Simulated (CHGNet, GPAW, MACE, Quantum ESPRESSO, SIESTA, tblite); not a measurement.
# Machine-learned potentials runs on random wurtzite alloy of AlN and GaN (72 atoms), part 2 of 2

Wanted: machine-learned potentials inputs and outputs for random wurtzite alloy of AlN and GaN (72 atoms), checked against a plane-wave reference.

Program: ASE with MACE and CHGNet; the method stands at each step. Banners, paths, timers and routine set-up lines are dropped from the logs unmarked, and long logs keep their key lines alone; longer cuts are marked.

So far. Step 3 (MACE MP-0b3 medium potential): Against the first run (8.1 %), the force difference from the reference is 21 %. Step 4 (CHGNet r2SCAN potential): Against the first run (8.1 %), the force difference from the reference is 37 %; this potential was trained at another functional than the reference's, which explains only part of so large a difference.

## (5) Dynamics at 400 K (CHGNet 0.3.0 potential) (continued)

Level of this step: machine-learned interatomic potential CHGNet 0.3.0, trained on PBE(+U) plane-wave data (CHGNet).

The mean square displacement by time lag:

```
time lag (fs)  Al (Å²)  Ga (Å²)   N (Å²)
          1.0   4.2e-5   1.3e-5   7.9e-5
          7.0  0.00198   6.1e-4  0.00366
         13.0  0.00635  0.00200   0.0112
         19.0   0.0122  0.00402   0.0200
         25.0   0.0186  0.00650   0.0272
         32.0   0.0253  0.00973   0.0313
         38.0   0.0300   0.0127   0.0307
         44.0   0.0334   0.0156   0.0275
         50.0   0.0356   0.0186   0.0236
         56.0   0.0367   0.0214   0.0208
         63.0   0.0370   0.0245   0.0204
         69.0   0.0366   0.0270   0.0228
         75.0   0.0357   0.0292   0.0269
         81.0   0.0347   0.0312   0.0316
         87.0   0.0337   0.0329   0.0356
         94.0   0.0329   0.0346   0.0379
        100.0   0.0328   0.0358   0.0380
        106.0   0.0334   0.0367   0.0366
        112.0   0.0347   0.0373   0.0348
        118.0   0.0365   0.0377   0.0332
        125.0   0.0388   0.0379   0.0324
        131.0   0.0405   0.0379   0.0327
        137.0   0.0418   0.0378   0.0338
        143.0   0.0423   0.0376   0.0352
        150.0   0.0418   0.0372   0.0370
```

## (6) Local order late in the run (CHGNet 0.3.0 potential)

The g(r) is a mean over frames of the second half; bonds, counts and rings are those of the last frame.

Density 5.43 g/cm³, 11.17 Å³ an atom.

Mean of 14 frames. g(r), total and by pair (bins of 0.2 Å):

```csv
r (Å),total,N-N,N-Ga,N-Al,Ga-Ga,Ga-Al,Al-Al
1.70,0.06,0.00,0.07,0.31,0.00,0.00,0.00
1.90,3.92,0.00,7.40,9.20,0.00,0.00,0.00
2.10,0.75,0.00,1.87,0.34,0.00,0.00,0.00
2.30,0.00,0.00,0.00,0.00,0.00,0.00,0.00
2.50,0.00,0.00,0.00,0.00,0.00,0.00,0.00
2.70,0.00,0.00,0.00,0.00,0.00,0.00,0.00
2.90,0.24,0.59,0.00,0.06,0.29,0.48,0.38
3.10,3.54,6.38,0.45,0.44,6.71,7.00,7.50
3.30,1.96,3.66,0.40,0.40,3.56,3.29,2.51
3.50,0.51,0.06,0.97,0.94,0.06,0.06,0.00
3.70,1.82,0.00,3.65,3.60,0.00,0.00,0.00
3.90,0.60,0.00,1.19,1.25,0.00,0.00,0.00
4.10,0.02,0.05,0.02,0.00,0.03,0.02,0.07
4.30,0.55,0.68,0.40,0.57,0.61,0.70,0.54
4.50,1.68,1.60,1.71,1.73,1.71,1.73,1.49
4.70,0.78,0.34,1.33,0.95,0.29,0.32,0.29
4.90,1.18,0.07,2.25,2.42,0.03,0.11,0.05
5.10,0.40,0.46,0.31,0.33,0.54,0.42,0.39
5.30,0.70,1.41,0.00,0.00,1.33,1.57,0.83
5.50,1.69,3.33,0.09,0.06,3.11,3.65,2.67
5.70,0.89,0.77,1.04,0.86,0.82,0.86,0.37
5.90,1.24,1.09,1.33,1.64,1.05,1.06,0.98
6.10,1.23,1.71,0.72,0.64,1.94,1.59,2.20
6.30,0.97,1.08,0.87,0.90,1.05,0.96,1.39
6.50,1.11,0.34,1.95,1.73,0.32,0.28,0.59
6.70,1.08,0.03,2.10,2.27,0.01,0.01,0.00
6.90,0.64,0.53,0.76,0.76,0.50,0.58,0.35
7.10,1.06,1.24,0.85,0.88,1.25,1.31,1.30
```

Bonds by pair of elements; cutoffs follow the first minimum of g(r), held within bounds set by covalent radii, and pairs that aren't listed don't count as bonded:

```
pair A-B  cutoff (Å)  bonds  mean length (Å)  spread (Å)  shortest (Å)  B about A  A about B
    N-Ga        2.48    108             1.96        0.07          1.80          3          4
    N-Al        2.43     36             1.90       0.062          1.78          1          4
```

How many atoms have how many bonded neighbours:

```
element  mean   4
     Al     4   9
     Ga     4  27
      N     4  36
```

Rings of the network by King's shortest-path rule, up to 12 atoms, one path for each pair of neighbours; H, halogens, alkali and alkaline-earth atoms are left out, and the last column divides by all other atoms, bonded or not:

```csv
ring size (atoms),rings,per network atom
6,141,1.96
```

## (7) Side by side

Differences are against the plane-wave reference, forces as r.m.s. over components; share is that over the reference's r.m.s. force, slope the least-squares factor from reference forces to these. Total energies of different programs have different zeros and aren't compared.

```csv
run,"Δ force, r.m.s. (meV/Å)",share (%),slope,Δ pressure (GPa),cores,CPU time,memory (GiB)
reference,-,-,-,-,1,28 min,3.2
MACE MPA-0 medium potential,118,8.08,0.942,-1.18,1,-,-
MACE MP-0b3 medium potential,309,21.2,0.797,-1.57,1,-,-
CHGNet r2SCAN potential,535,36.7,0.640,-6.95,1,-,-
```

CPU time is summed over cores on a shared host, where runs went side by side, so it is rough. Memory under MPI is the largest rank's times the ranks.

## (8) What came out

```json
{
 "nearest in forces": "MACE MPA-0 medium potential, 8.1 %",
 "mean temperature, second half (CHGNet 0.3.0 potential)": "388.5 K"
}
```

**Reading.** Machine-learned potentials differ by 8.1 % (MACE MPA-0 medium potential) to 37 % (CHGNet r2SCAN potential); they were trained on other programs' data, some at another functional. Among those trained on PBE data the slope goes as low as 0.80, which softening far from their training structures can give, though the reference's k-sampling is untested too. The trajectory (CHGNet 0.3.0 potential): over the second half of 300 fs the temperature averages 388 K with swings of 36 K r.m.s. From first frame to last Ga has the largest mean square displacement, 0.032 Å² at the end; the farthest move is 0.36 Å. Over this window the atoms only vibrate about their places. The run spans 0.30 ps, too short for its means to be equilibrium values. All rings counted have 6 atoms. The reference's pressure holds the uncorrected Pulay stress of its 70 Ry basis, so small pressure differences, and their order, may be the reference's own error. Machine-learned potentials mimic data converged in k, so the reference's own k-point error enters their differences. The reference's stress is far from hydrostatic: its diagonal is 9.3, 9.6, 5.2 GPa, compression counted positive. The host structure and its lattice constant were typed by rule, without a check against the phase diagram. The reference's pressure of 8.1 GPa belongs to a cell and atoms that aren't relaxed at this level. The electronic-structure runs sample only Γ, in a cell whose shortest periodic width is 8 Å.

Measured cost (AlGa3N4, 72 atoms), on shared hosts:

| program | run | level | k-mesh | hardware | runs | wall time |
| --- | --- | --- | --- | --- | --- | --- |
| Quantum ESPRESSO's pw.x | SCF | PBE | 1×1×1 | 1 thread of Intel Xeon Platinum 8488C (Sapphire Rapids) | 1 | 28 min |

[Also dropped from logs without a mark: logging warnings of Python, and SIESTA's first energy breakdown and zero terms.]

[Logs are printed without paths, hosts, clocks, repeated set-up lines and the standing remarks that a program may print on its own settings, such as how far it seeks lower states.]

[Hosts, paths, dates, database ids (printed as entryN), source tags and the programs' standing remarks are cut or masked in the printed files.]

[This study's Quantum ESPRESSO runs used version 7.5.]
